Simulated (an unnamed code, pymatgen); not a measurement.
## SrSc3Al: diffraction from a script

Aim: the powder lines of SrSc3Al, from the structure by a short script. The structure is made up (other elements in a known structure type) and was relaxed with DFT (PBE) in that symmetry; it need not be stable.

Library: pymatgen 2026.9.24; kinematic powder X-ray diffraction, neutral independent atoms without anomalous dispersion, Lorentz-polarisation factor of an unpolarised beam without monochromator.

## Run 1: X-rays of λ = 1.2398 Å

File sample.cif:

```cif
data_sample
_cell_length_a 5.37468
_cell_length_b 5.37468
_cell_length_c 5.37468
_cell_angle_alpha 90.0000
_cell_angle_beta 90.0000
_cell_angle_gamma 90.0000
_space_group_name_H-M_alt 'Pm-3m'
_space_group_IT_number 221
loop_
_space_group_symop_operation_xyz
  'x,y,z'
  '-x,-y,-z'
  '-y,x,z'
  'y,-x,-z'
  '-x,-y,z'
  'x,y,-z'
  'y,-x,z'
  '-y,x,-z'
  'x,-y,-z'
  '-x,y,z'
  '-y,-x,-z'
  'y,x,z'
  '-x,y,-z'
  'x,-y,z'
  'y,x,-z'
  '-y,-x,z'
  'z,x,y'
  '-z,-x,-y'
  'z,-y,x'
  '-z,y,-x'
  'z,-x,-y'
  '-z,x,y'
  'z,y,-x'
  '-z,-y,x'
  '-z,x,-y'
  'z,-x,y'
  '-z,-y,-x'
  'z,y,x'
  '-z,-x,y'
  'z,x,-y'
  '-z,y,x'
  'z,-y,-x'
  'y,z,x'
  '-y,-z,-x'
  'x,z,-y'
  '-x,-z,y'
  '-y,z,-x'
  'y,-z,x'
  '-x,z,y'
  'x,-z,-y'
  '-y,-z,x'
  'y,z,-x'
  '-x,-z,-y'
  'x,z,y'
  'y,-z,-x'
  '-y,z,x'
  'x,-z,y'
  '-x,z,-y'
loop_
_atom_site_label
_atom_site_type_symbol
_atom_site_fract_x
_atom_site_fract_y
_atom_site_fract_z
_atom_site_occupancy
  Sr1 Sr 0.000000 0.000000 0.000000 1
  Sc1 Sc 0.500000 0.500000 0.000000 1
  Al1 Al 0.500000 0.500000 0.500000 1
```

Contents of run.py:

```python
from pymatgen.analysis.diffraction.xrd import XRDCalculator
from pymatgen.io.cif import CifParser

s = CifParser("sample.cif", occupancy_tolerance=1.01).parse_structures(primitive=False)[0]
print(s.composition.formula, "|", len(s), "sites | density %.3f g/cm^3" % s.density)
calc = XRDCalculator(wavelength=1.2398, debye_waller_factors={"Sr": 1.0, "Sc": 1.31, "Al": 1.65})
pat = calc.get_pattern(s, two_theta_range=(0, 75))
print("2theta      d       I   hkl x multiplicity")
for tt, d, i, hkls in zip(pat.x, pat.d_hkls, pat.y, pat.hkls):
    if i >= 2:
        print("%7.3f %7.4f %7.2f  " % (tt, d, i) + " ".join("(" + " ".join(map(str, h["hkl"])) + ")x%d" % h["multiplicity"] for h in hkls))
```

```console
$ python run.py
```

```text
Sr1 Sc3 Al1 | 5 sites | density 2.668 g/cm^3
2theta      d       I   hkl x multiplicity
 18.775  3.8005   32.18  (1 1 0)x12
 23.047  3.1031  100.00  (1 1 1)x8
 26.674  2.6873   80.33  (2 0 0)x6
 32.821  2.1942   14.38  (2 1 1)x24
 38.079  1.9002   52.00  (2 2 0)x12
 42.782  1.6996    6.40  (3 1 0)x24
 44.981  1.6205   35.79  (3 1 1)x24
 47.099  1.5515   16.26  (2 2 2)x8
 51.132  1.4364    7.10  (3 2 1)x48
 54.948  1.3437    6.73  (4 0 0)x6
 58.594  1.2668    3.29  (4 1 1)x24 (3 3 0)x12
 60.363  1.2330   11.43  (3 3 1)x24
 62.102  1.2018   16.30  (4 2 0)x24
 68.809  1.0971   10.54  (4 2 2)x24
 72.045  1.0541    2.99  (5 1 0)x24 (4 3 1)x48
 73.641  1.0344    6.72  (5 1 1)x24 (3 3 3)x8
```

Run time: 1.4 s on 4 threads of Arm Neoverse V1, on a shared host, peak memory 0.17 GiB.

16 lines are printed; the strongest is 111 at 23.05° (d = 3.103 Å).

**Reading.** The cell of run 1 is cubic, Pm-3m. In the true structure no condition holds for general hkl: the lattice is primitive. The space group sets no further condition on zones or rows. Absences alone leave P23, Pm-3, P432, P-43m and Pm-3m; intensities must choose among them. The listed lines don't settle it: they also obey conditions that the true group lacks (for one, 0kl: k+l=2n), since the lines that break them are weak, overlapped or out of range. Groups such as Pn-3, Pn-3m, P2_13 and P4_232, each with conditions of its own, can't be excluded from this list.

[Logs are printed without paths, hosts, clocks, repeated set-up lines and the standing remarks that a program may print on its own settings, such as how far it seeks lower states.]

[A formula made up here can match a known compound.]
